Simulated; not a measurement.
## Ru(0001) + 1 ML S (hollow) / vacuum / Ru(0001) under bias

Wanted: I(V), the biased transmission and the potential profile of Ru(0001) + 1 ML S (hollow) / vacuum / Ru(0001).

Calculated with an electronic-structure code; plane-wave DFT, PBE, PAW files; relaxation of a short slab with its outermost layers held, in the first sound run; inputs show where later runs differ.

## (1) Set-up

The cell holds 9 atoms: 8 Ru and 1 S. Its edges and angles: a = 2.706 Å, b = 2.706 Å, c = 34.645 Å, α = 90.0°, β = 90.0°, γ = 120.0°. It derives from Ru. Vacuum lies along c.

## (2) Relaxation of a short slab

The distances at the junction aren't known in advance. A short slab of four layers a side finds them cheaply; its lowest layers are held, and so are the top ones, which fixes the distance between the electrodes.

The input, input.yaml:

```yaml
crystal:
  lattice:
    - [2.7058, 0.0, 0.0]
    - [-1.3529, 2.3432915376, 0.0]
    - [0.0, 0.0, 34.6450780027]
  atoms:
    - { symbol: Ru, position: [0.3333333333, 0.6666666667, 0.1731847739] }
    - { symbol: Ru, position: [0.0, 0.0, 0.2349814308] }
    - { symbol: Ru, position: [0.3333333333, 0.6666666667, 0.2967780878] }
    - { symbol: Ru, position: [0.0, 0.0, 0.3585747447] }
    - { symbol: S, position: [0.3333333333, 0.6666666667, 0.4105122235] }
    - { symbol: Ru, position: [0.0, 0.0, 0.5548328684] }
    - { symbol: Ru, position: [0.3333333333, 0.6666666667, 0.6166295253] }
    - { symbol: Ru, position: [0.0, 0.0, 0.6784261822] }
    - { symbol: Ru, position: [0.3333333333, 0.6666666667, 0.7402228392] }
kpoints:
  mp_grid: { grid: [11, 11, 1] }
hamiltonian:
  xc: pbe
scf:
  occupations: { method: fermi_dirac, width: 0.1 }
relax:
  f_tol: 0.03
  max_steps: 80
  constraints: [{ sites: [0, 1, 8, 7] }]
output:
  write_potential: true
  write_density: true
  volumetric_format: npy
```

Command:

```bash
> dft run input.yaml --threads 4 --pin off --max-ram 15360MiB --backend cpu --events-out ev --progress --plain --runs-dir out
```

Numbers of over 12 decimals in the logs are rounded to 6 here.

The log of the run:

```text
Engine: dft, aarch64-unknown-linux-gnu
Pseudopotentials: kind: paw
Pseudopotential: Ru, paw, valence charge 16, recommended cutoff 420 eV (normal), Ru.paw
Pseudopotential: S, paw, valence charge 6, recommended cutoff 420 eV (normal), S.paw
Functional definition: PBE
  parameter kappa = 0.804
  parameter beta = 0.066725
  exchange = pbe_x(kappa = kappa, mu = beta*pi^2/3)
  correlation = pbe_c(beta = beta)
Crystal: 9 atoms, lattice volume = 219.666 Å³
Basis set: ecut = 420 eV, 4321 PW (Γ), exchange–correlation on 40×40×480 points (8 copies of the dense FFT grid, shifted against one another)
Bands: 81, of which v1, the nominal top of the filled ones, is band 67 counted from 1 (66 counted from 0)
Symmetry: 6 space group operations
Space group: P3m1 (ITA 156), of the structure as read, at distance tolerance 6.0e-5 Å
k-points: 16 of 121 (time reversal used)
Non-local potential: Ru, projectors of the file, l = 0: 3, l = 1: 2, l = 2: 2, l = 3: 1
Non-local potential: S, projectors of the file, l = 0: 2, l = 1: 2, l = 2: 2
PAW form: soft (Blöchl's): semilocal exchange-correlation on the pseudo side does not see the compensation charge
PAW one-centre angular grid: Ru, 590 points (default); XC on 64 Gauss nodes
PAW one-centre angular grid: S, 110 points (default); XC on 64 Gauss nodes
Initial density: superposition of atomic densities (neutral atoms: chi_scale 0, normalization atom), corrected by the library's trained network
Initial wavefunctions: pseudopotential atomic-orbital guess
Functional: x = pbe(κ = 0.804, μ = 0.219515), c = pbe(β = 0.066725)
SCF iter   1: F=—  HF=-47928.555652 eV  |F-HF|=—  |Δ(HF+E_count)|=         —  Δρ=2.89e-2  dr2=1.13e2  ethr=1.77e-3  ⟨swp⟩=8.0  Hψ=5743  notcnv=0  defer=1
preconditioner: auto → LDOS  [metal: Δε(μ)=0.051 eV  Ē_g=5.143 eV  σ=0.100 eV  W_gap=0.13  n_scr=26 (ndim 8)  ℏωp=21.0 eV  f_vac=0.388  D(μ)=9.94/eV (n_scr^D=96)  β→1.0]
SCF iter   2: F=—  HF=-47928.158696 eV  |F-HF|=—  |Δ(HF+E_count)|=   3.97e-1  Δρ=6.57e-3  dr2=4.41e-1  ethr=1.77e-3  ⟨swp⟩=2.0  Hψ=1620  notcnv=0  defer=4
SCF iter   3: F=—  HF=-47928.154176 eV  |F-HF|=—  |Δ(HF+E_count)|=   4.52e-3  Δρ=3.16e-3  dr2=3.63e-2  ethr=3.29e-4  ⟨swp⟩=2.0  Hψ=1841  notcnv=0  defer=4
SCF iter   4: F=—  HF=-47928.149090 eV  |F-HF|=—  |Δ(HF+E_count)|=   5.09e-3  Δρ=6.08e-4  dr2=3.26e-3  ethr=2.71e-5  ⟨swp⟩=2.7  Hψ=2054  notcnv=0  defer=4
SCF iter   5: F=—  HF=-47928.148964 eV  |F-HF|=—  |Δ(HF+E_count)|=   1.26e-4  Δρ=1.70e-4  dr2=3.05e-4  ethr=2.43e-6  ⟨swp⟩=2.7  Hψ=2108  notcnv=0  defer=4
SCF iter   6: F=—  HF=-47928.148978 eV  |F-HF|=—  |Δ(HF+E_count)|=   1.39e-5  Δρ=6.63e-5  dr2=5.85e-5  ethr=2.28e-7  ⟨swp⟩=2.1  Hψ=1821  notcnv=0  defer=4
SCF iter   7: F=-47928.148971 eV  HF=-47928.148977 eV  |F-HF|=6.60e-6  |Δ(HF+E_count)|=   6.62e-7  Δρ=3.00e-5  dr2=9.78e-6  ethr=1.68e-8  ⟨swp⟩=13.1  Hψ=12899  notcnv=0
SCF 1 converged in 7 iterations: F = -47928.148971 eV  dr2 = 9.78e-6
  Residual-converged pass: ⟨swp⟩=1.0  Hψ=1360  notcnv=0  max |occ|·‖R‖ = 7.1e-9 eV (tolerance 1.0e-8 eV)  dr2=9.78e-6  dr2_onsite=8.22e-8  max |Δocc| = 1.3e-10
  greatest PAW one-centre occupation: 0.998 electrons in one spin orbital (limit 2), on the Ru atom at site 8 (counted from 0), in its partial waves of l = 0
relax step   1: F+E_penalty+E_count = -47928.14897067 eV  Δ(F+E_penalty+E_count) = +0.000e0 eV  max|allowed force component| = 1.057e0 eV/Å  Δτ_max = 0.0000 Å  (7 SCF iters, dr2 threshold 2.25e-5 eV, accepted)
Initial density: handed on by an earlier stage of this run
Initial wavefunctions: those handed on with the density
iter 1 solved again at ethr=2.63e-4 eV; its pass at ethr=3.10e-3 eV (dr2=3.52e-1 eV) is discarded
SCF iter   1: F=—  HF=-47928.221131 eV  |F-HF|=—  |Δ(HF+E_count)|=         —  Δρ=8.77e-3  dr2=2.81e-1  ethr=2.63e-4  ⟨swp⟩=2.0  Hψ=4833  notcnv=0  defer=5
preconditioner: auto → LDOS  [metal: Δε(μ)=0.007 eV  Ē_g=5.120 eV  σ=0.100 eV  W_gap=0.02  n_scr=26 (ndim 8)  ℏωp=21.0 eV  f_vac=0.382  D(μ)=9.91/eV (n_scr^D=96)  β→1.0]
SCF iter   2: F=—  HF=-47928.207369 eV  |F-HF|=—  |Δ(HF+E_count)|=   1.38e-2  Δρ=3.61e-3  dr2=5.24e-2  ethr=2.09e-4  ⟨swp⟩=2.1  Hψ=2382  notcnv=0  defer=5
SCF iter   3: F=—  HF=-47928.200869 eV  |F-HF|=—  |Δ(HF+E_count)|=   6.50e-3  Δρ=1.73e-3  dr2=1.05e-2  ethr=3.91e-5  ⟨swp⟩=2.4  Hψ=2498  notcnv=0  defer=5
SCF iter   4: F=—  HF=-47928.198161 eV  |F-HF|=—  |Δ(HF+E_count)|=   2.71e-3  Δρ=3.44e-4  dr2=5.25e-4  ethr=7.83e-6  ⟨swp⟩=2.9  Hψ=2432  notcnv=0  defer=5
SCF iter   5: F=—  HF=-47928.198067 eV  |F-HF|=—  |Δ(HF+E_count)|=   9.31e-5  Δρ=8.43e-5  dr2=7.41e-5  ethr=3.92e-7  ⟨swp⟩=2.6  Hψ=2354  notcnv=0  defer=5
SCF iter   6: F=-47928.198065 eV  HF=-47928.198069 eV  |F-HF|=3.75e-6  |Δ(HF+E_count)|=   1.65e-6  Δρ=3.92e-5  dr2=8.26e-6  ethr=5.21e-8  ⟨swp⟩=13.7  Hψ=13249  notcnv=0
SCF 2 converged in 6 iterations: F = -47928.198065 eV  dr2 = 8.26e-6
  Residual-converged pass: ⟨swp⟩=1.0  Hψ=1360  notcnv=0  max |occ|·‖R‖ = 7.1e-9 eV (tolerance 1.0e-8 eV)  dr2=8.26e-6  dr2_onsite=8.36e-8  max |Δocc| = 1.3e-10
  greatest PAW one-centre occupation: 0.998 electrons in one spin orbital (limit 2), on the Ru atom at site 5 (counted from 0), in its partial waves of l = 0
relax step   2: F+E_penalty+E_count = -47928.19806534 eV  Δ(F+E_penalty+E_count) = -4.909e-2 eV  max|allowed force component| = 4.291e-1 eV/Å  Δτ_max = 0.1519 Å  (6 SCF iters, dr2 threshold 6.99e-5 eV, accepted)
SCF iter   1: F=—  HF=-47928.221984 eV  |F-HF|=—  |Δ(HF+E_count)|=         —  Δρ=3.85e-3  dr2=1.22e-1  ethr=4.42e-4  ⟨swp⟩=4.1  Hψ=3072  notcnv=0  defer=5
preconditioner: auto → LDOS  [metal: Δε(μ)=0.033 eV  Ē_g=5.133 eV  σ=0.100 eV  W_gap=0.08  n_scr=26 (ndim 8)  ℏωp=21.0 eV  f_vac=0.385  D(μ)=10.14/eV (n_scr^D=96)  β→1.0]
SCF iter   2: F=—  HF=-47928.217791 eV  |F-HF|=—  |Δ(HF+E_count)|=   4.19e-3  Δρ=1.62e-3  dr2=1.23e-2  ethr=9.14e-5  ⟨swp⟩=2.0  Hψ=2046  notcnv=0  defer=5
SCF iter   3: F=—  HF=-47928.217157 eV  |F-HF|=—  |Δ(HF+E_count)|=   6.34e-4  Δρ=1.25e-3  dr2=6.12e-3  ethr=9.20e-6  ⟨swp⟩=2.9  Hψ=2435  notcnv=0  defer=5
SCF iter   4: F=—  HF=-47928.216029 eV  |F-HF|=—  |Δ(HF+E_count)|=   1.13e-3  Δρ=4.43e-4  dr2=5.44e-4  ethr=4.56e-6  ⟨swp⟩=2.4  Hψ=1996  notcnv=0  defer=5
SCF iter   5: F=—  HF=-47928.215876 eV  |F-HF|=—  |Δ(HF+E_count)|=   1.53e-4  Δρ=1.25e-4  dr2=4.97e-5  ethr=4.06e-7  ⟨swp⟩=2.2  Hψ=2297  notcnv=0  defer=5
SCF iter   6: F=-47928.215862 eV  HF=-47928.215863 eV  |F-HF|=1.72e-6  |Δ(HF+E_count)|=   1.23e-5  Δρ=2.44e-5  dr2=2.40e-6  ethr=8.59e-9  ⟨swp⟩=13.8  Hψ=14356  notcnv=0
SCF 3 converged in 6 iterations: F = -47928.215862 eV  dr2 = 2.40e-6
relax step   3: F+E_penalty+E_count = -47928.21586164 eV  Δ(F+E_penalty+E_count) = -1.780e-2 eV  max|allowed force component| = 9.955e-2 eV/Å  Δτ_max = 0.0820 Å  (6 SCF iters, dr2 threshold 1.15e-5 eV, accepted)
SCF iter   1: F=—  HF=-47928.216450 eV  |F-HF|=—  |Δ(HF+E_count)|=         —  Δρ=4.86e-4  dr2=2.42e-3  ethr=7.78e-6  ⟨swp⟩=2.1  Hψ=2272  notcnv=0  defer=5
preconditioner: auto → LDOS  [metal: Δε(μ)=0.011 eV  Ē_g=5.136 eV  σ=0.100 eV  W_gap=0.03  n_scr=26 (ndim 8)  ℏωp=21.0 eV  f_vac=0.385  D(μ)=10.11/eV (n_scr^D=96)  β→1.0]
SCF iter   2: F=—  HF=-47928.216415 eV  |F-HF|=—  |Δ(HF+E_count)|=   3.50e-5  Δρ=2.17e-4  dr2=2.89e-4  ethr=1.80e-6  ⟨swp⟩=2.1  Hψ=1843  notcnv=0  defer=5
SCF iter   3: F=—  HF=-47928.216388 eV  |F-HF|=—  |Δ(HF+E_count)|=   2.75e-5  Δρ=1.61e-4  dr2=1.27e-4  ethr=2.16e-7  ⟨swp⟩=3.0  Hψ=2619  notcnv=0  defer=5
SCF iter   4: F=—  HF=-47928.216354 eV  |F-HF|=—  |Δ(HF+E_count)|=   3.36e-5  Δρ=3.85e-5  dr2=4.74e-6  ethr=9.51e-8  ⟨swp⟩=2.2  Hψ=1890  notcnv=0  defer=5
SCF iter   5: F=—  HF=-47928.216621 eV  |F-HF|=—  |Δ(HF+E_count)|=   2.67e-4  Δρ=8.69e-6  dr2=6.65e-7  ethr=3.54e-9  ⟨swp⟩=3.2  Hψ=2601  notcnv=0  defer=5
SCF iter   6: F=-47928.216620 eV  HF=-47928.216621 eV  |F-HF|=4.62e-8  |Δ(HF+E_count)|=   7.32e-9  Δρ=3.11e-6  dr2=7.76e-8  ethr=7.46e-11  ⟨swp⟩=11.9  Hψ=10835  notcnv=0
SCF 4 converged in 6 iterations: F = -47928.216620 eV  dr2 = 7.76e-8
relax step   4: F+E_penalty+E_count = -47928.21662048 eV  Δ(F+E_penalty+E_count) = -7.588e-4 eV  max|allowed force component| = 2.627e-2 eV/Å  Δτ_max = 0.0066 Å  (6 SCF iters, accepted)
NSCF: frozen V_eff on 16 k-points
the band table was solved once a step of the walk had ended and its energy, with any forces and stress, was formed, with the checks that follow a solve (5929 applications of the Hamiltonian). They found nothing against the state; the energy, forces and stress were not computed again (output.eigenvalues in the input reference)
WARN: The output density's exchange-correlation potential varies sharply where the density is thin. Do not read a vacuum level from v_tot or v_xc, or from such a field of the output density. On a cell that repeats whose density bears no net charge and no dipole along the vacuum's axis use v_es (v_loc + v_h of the components); under efield.dipole_correction with no amplitude use v_es + v_field, which holds any externa [...]
SCF converged after 6 iterations
Free energy (F): -47928.216620 eV
Harris-Foulkes:  -47928.216621 eV  (|F-HF|=4.62e-8)
Internal energy: -47927.888210 eV  (E = F + TS)
E sigma→0 (E₀):  -47928.052415 eV
Entropy (-TS):   -0.328411 eV (-36.490 meV/atom)
Fermi energy:    10.219936 eV
--- Per-component energies (eV) ---
  E_band       = -2102.891256
  E_kinetic    = 4218.897121
  E_local      = -173929.415241  (includes V_loc(G=0)·N_el)
  E_nonlocal   = 2777.264063
  E_hartree    = 84303.591491
  E_xc         = -1618.062618
  E_vxc        = -1996.502860  (∫ρ·V_xc dr)
  E_paw        = -28287.456724  (= ΣΔE_a)
  E_vpaw       = -1780.362150  (= ΣTr[D̂ρ^β])
  E_aug_tail   = -0.001513  (compensation charges beyond the density's cutoff)
  E_ewald      = 64607.295211
  E_smearing   = -0.328411  (= −TS)
  E_closure    = -0.000000  (closes the sum)
  Σ components = -47928.216620   (vs F -47928.216620, Δ=0.00e0)
--- Forces (eV/Å), atoms counted from 1 ---
  atom   1  Ru    -0.00000000     0.00000000     0.64001864
  atom   2  Ru     0.00000000     0.00000000    -0.62300105
  atom   3  Ru     0.00000000    -0.00000000    -0.02627488
  atom   4  Ru     0.00000000     0.00000000     0.02074201
  atom   5  S     -0.00000000    -0.00000000    -0.00300635
  atom   6  Ru     0.00000000    -0.00000000    -0.00868996
  atom   7  Ru     0.00000000    -0.00000000     0.02023309
  atom   8  Ru     0.00000000     0.00000000     0.51162884
  atom   9  Ru     0.00000000     0.00000000    -0.53162111
  max |Σ_I F_I| component: 2.92e-5 eV/Å
--- Band table (eV; the first three rows and the last of 16) ---
  k-point 0: bands = [... 63 lower, 8.8660, 8.8660, 8.8799, 9.3998, 9.3998, 9.7738, 9.7738, 10.2940, ... 10 higher]
  k-point 1: bands = [... 63 lower, 8.5485, 8.7814, 8.9136, 9.1899, 9.3353, 9.6037, 9.7006, 9.7637, ... 10 higher]
  k-point 2: bands = [... 63 lower, 8.7016, 8.7055, 9.0058, 9.1837, 9.2068, 9.2070, 9.5256, 9.6972, ... 10 higher]
  k-point 15: bands = [... 63 lower, 9.5432, 9.6509, 10.6890, 10.8038, 10.8189, 10.8559, 10.8687, 10.9744, ... 10 higher]
--- Relaxed structure (4 steps of the walk, 4 accepted, 0 SCFs on fresh bases) ---
  F+E_penalty+E_count = -47928.21662048 eV   max|allowed force component| = 2.627e-2 eV/Å
  atoms:
    - { symbol: Ru, position: [0.333333, 0.666667, 0.1731847739] }
    - { symbol: Ru, position: [0, -3.0839528462168923e-17, 0.2349814308] }
    - { symbol: Ru, position: [0.333333, 0.666667, 0.296606] }
    - { symbol: Ru, position: [0, -3.0839528462168923e-17, 0.361675] }
    - { symbol: S, position: [0.333333, 0.666667, 0.412030] }
    - { symbol: Ru, position: [0, -3.083952846216892e-17, 0.555926] }
    - { symbol: Ru, position: [0.333333, 0.666667, 0.615968] }
    - { symbol: Ru, position: [0, -3.0839528462168923e-17, 0.6784261822] }
    - { symbol: Ru, position: [0.333333, 0.666667, 0.740223] }
```

The job ended after 31 s (4 threads of Arm Neoverse V1, shared host; peak memory 0.78 GiB).

Relaxation path:

| step | energy less that of the first step (eV) | largest force component (eV/Å) |
| --- | --- | --- |
| 1 | 0.0000 | 1.0573 |
| 2 | -0.0491 | 0.4291 |
| 3 | -0.0669 | 0.0995 |
| 4 | -0.0676 | 0.0263 |

Forces are held to the 6 operations that the run works with; a distortion that breaks them can't arise in this run.

The atoms that moved most (Å):

| atom | dx | dy | dz | length |
| --- | --- | --- | --- | --- |
| Ru4 | 0.000 | 0.000 | 0.107 | 0.107 |
| S5 | 0.000 | 0.000 | 0.053 | 0.053 |
| Ru6 | 0.000 | 0.000 | 0.038 | 0.038 |
| Ru7 | 0.000 | 0.000 | -0.023 | 0.023 |
| Ru3 | 0.000 | 0.000 | -0.006 | 0.006 |

This step gave:

* free energy: -47928.2166 eV
* energy at zero smearing: -47928.0524 eV
* Fermi energy: 10.22 eV

The largest force component on a free atom ends at 0.026 eV/Å, under the tolerance of 0.03, after 4 steps.

[end of part 1 of 2]

[Logs are printed without paths, hosts, clocks, repeated set-up lines and the standing remarks that a program may print on its own settings, such as how far it seeks lower states.]

[Hosts, paths, dates, database ids (printed as entryN), source tags and the programs' standing remarks are cut or masked in the printed files.]
